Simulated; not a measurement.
# I(V) of W(100) / 1 layer NaF / W(100), part 2 of 2

How does W(100) / 1 layer NaF / W(100) conduct as the bias rises, and where does the voltage fall?

unnamed code; plane-wave DFT, PBE+D3(BJ), PAW files; relaxation of a short slab with its lowest layers held; PAW set soft_1 (the session's first sound run).

So far. Step 2 (Relaxation of a short slab): One spacing between layers goes from 2.90 Å at the start to 2.14 Å. The largest force component on a free atom ends at 0.026 eV/Å, under the tolerance of 0.03, after 10 steps.

**3. Current against voltage**

Bulk layers are now laid under and over the relaxed middle, so that the leads repeat exactly. The density is solved on a 6×6 mesh with one point along the slab's normal, since vacuum closes the cell; the transmission takes a finer 16×16 mesh, because tunnelling weighs small parts of the zone. The current is taken at 300 K, and the energy step of 0.036 eV resolves that Fermi function; the density is filled with the wider smearing of 0.1 eV, which the coarser mesh needs. The outer part of each lead acts as a reservoir.

This step: plane-wave DFT, PBE, PAW files; density and current solved under bias between two reservoirs (Landauer), middle relaxed in a short slab, bulk layers laid on; PAW set soft_1.

System of this step: W(100) / 1 layer NaF / W(100). The cell holds 31 atoms: 29 W, 1 F and 1 Na. Its edges and angles: a = 3.165 Å, b = 3.165 Å, c = 61.713 Å, α = 90.0°, β = 90.0°, γ = 90.0°. It derives from NaF and W. Regions: left lead, 15 atoms (15 W); barrier, 2 atoms (1 F and 1 Na); right lead, 14 atoms (14 W). Vacuum lies along c.

The input, input.yaml:

```yaml
crystal:
  lattice:
    - [3.1648, 0.0, 0.0]
    - [0.0, 3.1648, 0.0]
    - [0.0, 0.0, 61.7129344987]
  atoms:
    - { symbol: W, position: [0.0, 0.0, 0.1134284094] }
    - { symbol: W, position: [0.5, 0.5, 0.1390697116] }
    - { symbol: W, position: [0.0, 0.0, 0.1647110137] }
    - { symbol: W, position: [0.5, 0.5, 0.1903523159] }
    - { symbol: W, position: [0.0, 0.0, 0.215993618] }
    - { symbol: W, position: [0.5, 0.5, 0.2416349202] }
    - { symbol: W, position: [0.0, 0.0, 0.2672762223] }
    - { symbol: W, position: [0.5, 0.5, 0.2929175245] }
    - { symbol: W, position: [0.0, 0.0, 0.3185588266] }
    - { symbol: W, position: [0.5, 0.5, 0.3442001288] }
    - { symbol: W, position: [0.0, 0.0, 0.3698414309] }
    - { symbol: W, position: [0.5, 0.5, 0.395482733] }
    - { symbol: W, position: [0.0, 0.0, 0.4211240352] }
    - { symbol: W, position: [0.5, 0.5, 0.4479172668] }
    - { symbol: W, position: [0.0, 0.0, 0.4704979806] }
    - { symbol: F, position: [0.0, 0.0, 0.5219950326] }
    - { symbol: Na, position: [0.5, 0.5, 0.5129561213] }
    - { symbol: W, position: [0.0, 0.0, 0.5566265727] }
    - { symbol: W, position: [0.5, 0.5, 0.5788759648] }
    - { symbol: W, position: [0.0, 0.0, 0.604517267] }
    - { symbol: W, position: [0.5, 0.5, 0.6301585691] }
    - { symbol: W, position: [0.0, 0.0, 0.6557998712] }
    - { symbol: W, position: [0.5, 0.5, 0.6814411734] }
    - { symbol: W, position: [0.0, 0.0, 0.7070824755] }
    - { symbol: W, position: [0.5, 0.5, 0.7327237777] }
    - { symbol: W, position: [0.0, 0.0, 0.7583650798] }
    - { symbol: W, position: [0.5, 0.5, 0.784006382] }
    - { symbol: W, position: [0.0, 0.0, 0.8096476841] }
    - { symbol: W, position: [0.5, 0.5, 0.8352889863] }
    - { symbol: W, position: [0.0, 0.0, 0.8609302884] }
    - { symbol: W, position: [0.5, 0.5, 0.8865715906] }
kpoints:
  mp_grid: { grid: [6, 6, 1] }
hamiltonian:
  xc: pbe
  pseudopotentials: { kind: paw, paw: { folder: soft_1 } }
scf:
  occupations: { method: fermi_dirac, width: 0.1 }
  max_iter: 80
output:
  current_voltage:
    leads: [[5, 7], [24, 26]]
    bias: [0.25, 0.5, 1.0]
    kmesh: [16, 16]
    de: 0.036
    electrode_ends: [14, 17]
  write_potential: true
  write_density: true
  volumetric_format: npy
  elf: true
```

Command:

```console
> dft run input.yaml --threads 4 --pin off --max-ram 15360MiB --backend cpu --events-out ev --progress --plain --runs-dir out
```

Numbers of over 12 decimals in the logs are rounded to 6 here.

The program printed:

```text
[...]
Crystal: 31 atoms, lattice volume = 618.114 Å³
Basis set: ecut = 420 eV, 12175 PW (Γ)
Bands: 254, of which v1, the nominal top of the filled ones, is band 211 counted from 1 (210 counted from 0)
Symmetry: 8 space group operations
[...]
k-points: 10 of 36
[...]
SCF iter   1: F=—  HF=-303490.670849 eV  |F-HF|=—  |Δ(HF+E_count)|=         —  Δρ=6.37e-2  dr2=3.87e2  ethr=3.10e-3  ⟨swp⟩=7.6  Hψ=10051  notcnv=0
[...]
SCF iter  13: F=-303479.568796 eV  HF=-303479.568796 eV  |F-HF|=1.46e-9  |Δ(HF+E_count)|=   8.50e-9  Δρ=7.55e-7  dr2=6.19e-9  ethr=2.37e-11  ⟨swp⟩=12.3  Hψ=7066  notcnv=0
SCF 1 converged in 13 iterations: F = -303479.568796 eV  dr2 = 6.19e-9
[...]
bias +0 V, iteration  1: dr2 2.42e-2 eV, mean Fermi level 16.0389 eV
bias +0 V, iteration  2: dr2 2.85e-3 eV, mean Fermi level 16.0417 eV
bias +0 V, iteration  3: dr2 5.45e-4 eV, mean Fermi level 16.0412 eV
bias +0 V, iteration  4: dr2 4.73e-5 eV, mean Fermi level 16.0415 eV
bias +0 V, iteration  5: dr2 3.31e-6 eV, mean Fermi level 16.0418 eV
bias +0 V, iteration  6: dr2 2.78e-7 eV, mean Fermi level 16.0418 eV
bias +0 V, iteration  7: dr2 5.58e-8 eV, mean Fermi level 16.0419 eV
bias +0.25 V, iteration  1: dr2 7.25e1 eV, mean Fermi level 16.0371 eV
bias +0.25 V, iteration  2: dr2 5.96e0 eV, mean Fermi level 16.0354 eV
bias +0.25 V, iteration  3: dr2 7.59e-1 eV, mean Fermi level 16.0369 eV
bias +0.25 V, iteration  4: dr2 1.37e-2 eV, mean Fermi level 16.0366 eV
bias +0.25 V, iteration  5: dr2 7.17e-4 eV, mean Fermi level 16.0366 eV
bias +0.25 V, iteration  6: dr2 2.26e-5 eV, mean Fermi level 16.0365 eV
bias +0.25 V, iteration  7: dr2 1.42e-5 eV, mean Fermi level 16.0364 eV
bias +0.25 V, iteration  8: dr2 6.70e-6 eV, mean Fermi level 16.0364 eV
bias +0.25 V, iteration  9: dr2 1.82e-6 eV, mean Fermi level 16.0364 eV
bias +0.25 V, iteration 10: dr2 2.00e-8 eV, mean Fermi level 16.0364 eV
bias +0.5 V, iteration  1: dr2 5.44e-1 eV, mean Fermi level 16.0338 eV
bias +0.5 V, iteration  2: dr2 4.16e-1 eV, mean Fermi level 16.0315 eV
bias +0.5 V, iteration  3: dr2 2.99e-1 eV, mean Fermi level 16.0304 eV
bias +0.5 V, iteration  4: dr2 1.42e-1 eV, mean Fermi level 16.0312 eV
bias +0.5 V, iteration  5: dr2 2.49e-1 eV, mean Fermi level 16.0321 eV
bias +0.5 V, iteration  6: dr2 1.34e-2 eV, mean Fermi level 16.0316 eV
bias +0.5 V, iteration  7: dr2 8.07e-2 eV, mean Fermi level 16.0315 eV
bias +0.5 V, iteration  8: dr2 4.78e-2 eV, mean Fermi level 16.0316 eV
bias +0.5 V, iteration  9: dr2 1.62e-2 eV, mean Fermi level 16.0317 eV
bias +0.5 V, iteration 10: dr2 5.78e-5 eV, mean Fermi level 16.0319 eV
bias +0.5 V, iteration 11: dr2 2.45e-5 eV, mean Fermi level 16.0319 eV
bias +0.5 V, iteration 12: dr2 1.09e-5 eV, mean Fermi level 16.0318 eV
bias +0.5 V, iteration 13: dr2 1.46e-6 eV, mean Fermi level 16.0319 eV
bias +0.5 V, iteration 14: dr2 9.93e-8 eV, mean Fermi level 16.0319 eV
bias +1 V, iteration  1: dr2 1.60e0 eV, mean Fermi level 16.0235 eV
bias +1 V, iteration  2: dr2 1.17e-1 eV, mean Fermi level 16.0208 eV
bias +1 V, iteration  3: dr2 1.45e-2 eV, mean Fermi level 16.0229 eV
bias +1 V, iteration  4: dr2 7.72e-4 eV, mean Fermi level 16.0231 eV
bias +1 V, iteration  5: dr2 2.37e-4 eV, mean Fermi level 16.0232 eV
bias +1 V, iteration  6: dr2 2.11e-5 eV, mean Fermi level 16.0233 eV
bias +1 V, iteration  7: dr2 7.80e-6 eV, mean Fermi level 16.0233 eV
bias +1 V, iteration  8: dr2 1.88e-6 eV, mean Fermi level 16.0233 eV
bias +1 V, iteration  9: dr2 9.05e-8 eV, mean Fermi level 16.0233 eV
transmission: 156 of 1530 steps passed
transmission: 306 of 1530 steps passed
[...]
transmission: 1575 of 1575 steps passed
[...]
SCF converged after 13 iterations
Free energy (F): -303479.568796 eV
[...]
Internal energy: -303478.901596 eV  (E = F + TS)
E sigma→0 (E₀):  -303479.235196 eV
Entropy (-TS):   -0.667201 eV (-21.523 meV/atom)
Fermi energy:    16.041622 eV
[...]
--- Band table (eV; the first three rows and the last of 10) ---
  k-point 0: bands = [... 207 lower, 15.5758, 15.6244, 15.6244, 15.7486, 15.7503, 15.8102, 15.8102, 15.8533, ... 39 higher]
  k-point 1: bands = [... 207 lower, 15.8548, 16.0908, 16.1494, 16.1652, 16.1667, 16.2646, 16.3258, 16.3344, ... 39 higher]
  k-point 2: bands = [... 207 lower, 15.5479, 15.6970, 15.8459, 15.9373, 16.0143, 16.1014, 16.2020, 16.2390, ... 39 higher]
  k-point 9: bands = [... 207 lower, 17.7678, 17.7678, 17.9070, 17.9455, 17.9459, 18.1808, 18.1808, 18.1817, ... 39 higher]
--- Current–voltage curve ---
  leads      : [5, 7] from 7.00 to 25.99 and [24, 26] from 35.72 to 54.71 Å, reservoirs outside 19.08 and 42.63
  electrodes : end at 29.04 and 34.35 Å
  density    : 375 bands, filled at a thermal energy of 1.000e-1 eV; current at 300 K
  bias (V)   current (A)   every other point   every other energy   edges, levels   drop (V)   electrons moved   misfit (meV)   iterations
        +0      0.0000e0            0.0000e0             0.0000e0        0.0000e0     +0.000            0.00e0          112.7   7
     +0.25     4.4392e-7           4.4160e-7            4.4400e-7       8.7258e-9     +0.240          -5.65e-5          118.1   10
      +0.5     9.2371e-7           1.3138e-6            9.2119e-7       5.0600e-9     +0.481           6.24e-3          113.9   14
        +1     2.0980e-6           1.3658e-6            2.1002e-6       1.7655e-8     +0.978           1.63e-2          105.4   9
  At 0 V the conductance is 1.8490e-6 S, 1.8461e13 S/m².
```

It took 41 min on 4 threads of Arm Neoverse N1, shared host; peak memory 5.7 GiB.

Numbers from this step:

| Item | Value |
| --- | --- |
| free energy | -303479.5688 eV |
| energy at zero smearing | -303479.2352 eV |
| Fermi energy | 16.04 eV |
| conductance at 0 V | 1.85e13 S/m² |
| conductance at 0 V per cell | 0.02386 G₀ |
| current at 0.25 V | 4.44e-7 A |
| voltage drop at 0.25 V | 0.2399 V |
| current at 0.5 V | 9.24e-7 A |
| voltage drop at 0.5 V | 0.4809 V |
| current at 1 V | 2.10e-6 A |
| voltage drop at 1 V | 0.9779 V |
| cell area | 10.02 Å² |
| I/V at the lowest positive bias, per cell | 0.02292 G₀ |

Cell area 10.016 Å². Current through one cell, I against bias:

| bias (V) | current through one cell, I (μA) |
| --- | --- |
| 0.000 | 0 |
| 0.250 | 0.444 |
| 0.500 | 0.924 |
| 1.000 | 2.10 |

Curves for up to five of the biases; the window between the two Fermi levels is ±V/2. The transmission per spin, zone mean by energy, zero at the mean Fermi level; read off at these points:

| energy (eV) | 0 V | 0.25 V | 0.5 V | 1 V |
| --- | --- | --- | --- | --- |
| -0.792 | - | - | - | 0.0104 |
| -0.684 | - | - | - | 0.0119 |
| -0.576 | - | - | - | 0.0126 |
| -0.468 | - | - | 0.0252 | 0.0317 |
| -0.324 | - | 0.0256 | 0.0268 | 0.0455 |
| -0.252 | 0.0235 | 0.0147 | 0.0204 | 0.0643 |
| -0.216 | 0.0140 | 0.0191 | 0.0509 | 0.0271 |
| -0.108 | 0.0229 | 0.0130 | 0.0241 | 0.0293 |
| 0.000 | 0.0199 | 0.0262 | 0.0160 | 0.0172 |
| 0.036 | 0.0284 | 0.0229 | 0.0116 | 0.0152 |
| 0.108 | 0.0249 | 0.0232 | 0.0269 | 0.0163 |
| 0.216 | 0.0272 | 0.0218 | 0.0239 | 0.0110 |
| 0.252 | 0.0290 | 0.0239 | 0.0247 | 0.0112 |
| 0.324 | - | 0.0291 | 0.0267 | 0.0304 |
| 0.468 | - | - | 0.0488 | 0.0347 |
| 0.576 | - | - | - | 0.0382 |
| 0.684 | - | - | - | 0.0535 |
| 0.792 | - | - | - | 0.0698 |

Table of open channels of the leads at 0 V, zone mean by energy, zero at the Fermi level:

| energy (eV) | channels left | channels right |
| --- | --- | --- |
| -0.288 | 1.13 | 1.13 |
| -0.252 | 1.16 | 1.16 |
| -0.216 | 1.16 | 1.16 |
| -0.180 | 1.15 | 1.15 |
| -0.144 | 1.18 | 1.18 |
| -0.108 | 1.18 | 1.18 |
| -0.072 | 1.16 | 1.18 |
| -0.036 | 1.26 | 1.26 |
| 0.000 | 1.32 | 1.32 |
| 0.036 | 1.41 | 1.41 |
| 0.072 | 1.38 | 1.43 |
| 0.108 | 1.38 | 1.38 |
| 0.144 | 1.46 | 1.43 |
| 0.180 | 1.49 | 1.40 |
| 0.216 | 1.49 | 1.49 |
| 0.252 | 1.59 | 1.52 |
| 0.288 | 1.63 | 1.55 |

Hartree potential energy less that at 0 V, planar mean against z:

| z (Å) | 0.25 V (eV) | 0.5 V (eV) | 1 V (eV) |
| --- | --- | --- | --- |
| 2 | 0.0469 | 0.0948 | 0.191 |
| 4 | 0.0960 | 0.193 | 0.389 |
| 6 | 0.122 | 0.244 | 0.489 |
| 8 | 0.120 | 0.240 | 0.481 |
| 10 | 0.120 | 0.240 | 0.482 |
| 12 | 0.120 | 0.239 | 0.480 |
| 14 | 0.120 | 0.239 | 0.480 |
| 16 | 0.118 | 0.235 | 0.477 |
| 18 | 0.118 | 0.236 | 0.477 |
| 20 | 0.117 | 0.229 | 0.476 |
| 22 | 0.117 | 0.228 | 0.476 |
| 24 | 0.106 | 0.225 | 0.472 |
| 26 | 0.0917 | 0.196 | 0.472 |
| 28 | 0.0805 | 0.209 | 0.456 |
| 30 | 0.0247 | 0.210 | 0.476 |
| 32 | 0.0144 | 0.00934 | -0.0592 |
| 34 | -0.0307 | -0.213 | -0.538 |
| 36 | -0.0939 | -0.232 | -0.501 |
| 38 | -0.118 | -0.248 | -0.512 |
| 40 | -0.119 | -0.250 | -0.508 |
| 42 | -0.123 | -0.249 | -0.502 |
| 44 | -0.122 | -0.247 | -0.496 |
| 46 | -0.126 | -0.252 | -0.505 |
| 48 | -0.129 | -0.257 | -0.513 |
| 50 | -0.129 | -0.259 | -0.516 |
| 52 | -0.131 | -0.261 | -0.519 |
| 54 | -0.130 | -0.260 | -0.519 |
| 56 | -0.130 | -0.260 | -0.523 |
| 58 | -0.0958 | -0.193 | -0.390 |
| 60 | -0.0465 | -0.0931 | -0.188 |

ELF in the ca plane at fractional y = 0.000, with atoms of W and F within 0.2 Å of it. It is the smooth field of the valence electrons, not physical close to the nuclei.

Ten even steps from '0' (0.02) to '9' (0.80), each cell a mean:
```
24426757524347568310289897167575252575762432
35533665335435664210159984136653464356633553
55553212355543222331013421122234555321235555
55555444554555444552000000134455545544455555
55555323454554323442000100123345555432355555
45643333345533332221026752123433564333334654
24525877435437787210179996158774353477852442
23326516524347248300289687275265242561662332
```
Columns run along c (16.0 Å, from fractional 0.39 to 0.65 of the cell), rows up along a (3.2 Å). Atoms in or near the plane, at fractional coordinates: W at (0.42, 0.00), W at (0.47, 0.00), F at (0.52, 0.00), W at (0.56, 0.00), W at (0.60, 0.00).

Electrostatic potential energy in the ca plane at fractional y = 0.000, with atoms of W and F within 0.2 Å of it. With pseudopotentials it is smooth inside the atoms' cores, unlike the true potential.

Ten even steps from '0' (-30 eV) to '9' (18 eV), each cell a mean:
```
79972000389840001689982027720003897300027997
89986213699973125899998789852136998631268998
99998778999998778999999999987789999987789999
99999999999999999999999999999999999999999999
99999989999999999999999999999899999998999999
99997545899986457999999999975468999854579999
79984001489951003799995358730014898410048997
69961000279830000589981016610002797200017996
```
Columns run along c (16.0 Å, from fractional 0.39 to 0.65 of the cell; values clipped at the 3rd and 97th percentile), rows up along a (3.2 Å). Atoms in or near the plane, at fractional coordinates: W at (0.42, 0.00), W at (0.47, 0.00), F at (0.52, 0.00), W at (0.56, 0.00), W at (0.60, 0.00).

Valence density in the ca plane at fractional y = 0.000, with atoms of W and F within 0.2 Å of it. It is the smooth field of the valence electrons, not physical close to the nuclei.

Ten even steps from '0' (0 e/Å³) to '9' (12 e/Å³), each cell a mean:
```
00001443100013442000003630014431000134410000
00000121000001210000000100001210000012100000
00000000000000000000000000000000000000000000
00000000000000000000000000000000000000000000
00000000000000000000000000000000000000000000
00000000000000000000000000000000000000000000
00001232000002331000001310013320000023210000
00002444100013442000005951024441000144410000
```
Columns run along c (16.0 Å, from fractional 0.39 to 0.65 of the cell), rows up along a (3.2 Å). Atoms in or near the plane, at fractional coordinates: W at (0.42, 0.00), W at (0.47, 0.00), F at (0.52, 0.00), W at (0.56, 0.00), W at (0.60, 0.00).

The biased cycles converged, and the potential of a lead differs from one period to the next by at most 118 meV, more than the few hundredths of an eV wanted.

By hand: at 1 V the transmission averages 0.0276 per spin between −V/2 and V/2, so I ≈ G0 T V = 7.748×10⁻⁵ S × 0.0276 × 1 V = 2.1e-6 A, against 2.1e-6 A from the program's sum.

**4. Differences of the sweep**

This step: plane-wave DFT, PBE, PAW files; density and current solved under bias between two reservoirs (Landauer), differences of the sweep; PAW set soft_1.

Table of dI/dV by differences by bias:

| bias (V) | dI/dV by differences (G0 a cell) |
| --- | --- |
| 0.125 | 0.0229 |
| 0.375 | 0.0248 |
| 0.750 | 0.0303 |

**5. Results**

```json
{
  "conductance at 0 V": "1.8e13 S/m²",
  "current density at 0.25 V": "4.43e12 A/m²",
  "current density at 0.5 V": "9.22e12 A/m²",
  "current density at 1 V": "2.09e13 A/m²",
  "voltage drop at 1 V": "0.978 V"
}
```

In words: The junction passes 2.1e13 A/m² at 1 V and has a conductance of 1.8e13 S/m² at 0 V. With 0.024 G0 per surface cell the junction is in the tunnelling regime. 97.8 % of the bias falls between the cuts in the two leads at 1 V, the rest at the reservoirs. I/V changes by a factor of 1.2 from 0.25 to 1 V: the curve is superlinear. The leads' potential fails to repeat by up to 118 meV, more than the few hundredths of an eV wanted. On every other k-point the current differs by up to 42 % (at 0.5 V), so the mesh isn't converged. A semilocal functional makes the barrier's gap too small, which is expected to leave the current too high. Spin-orbit coupling is left out, which matters for W. The NaF is strained by -3.4 % in plane.

[Logs are printed without paths, hosts, clocks, repeated set-up lines and the standing remarks that a program may print on its own settings, such as how far it seeks lower states.]

[Hosts, paths, dates, database ids (printed as entryN), source tags and the programs' standing remarks are cut or masked in the printed files.]
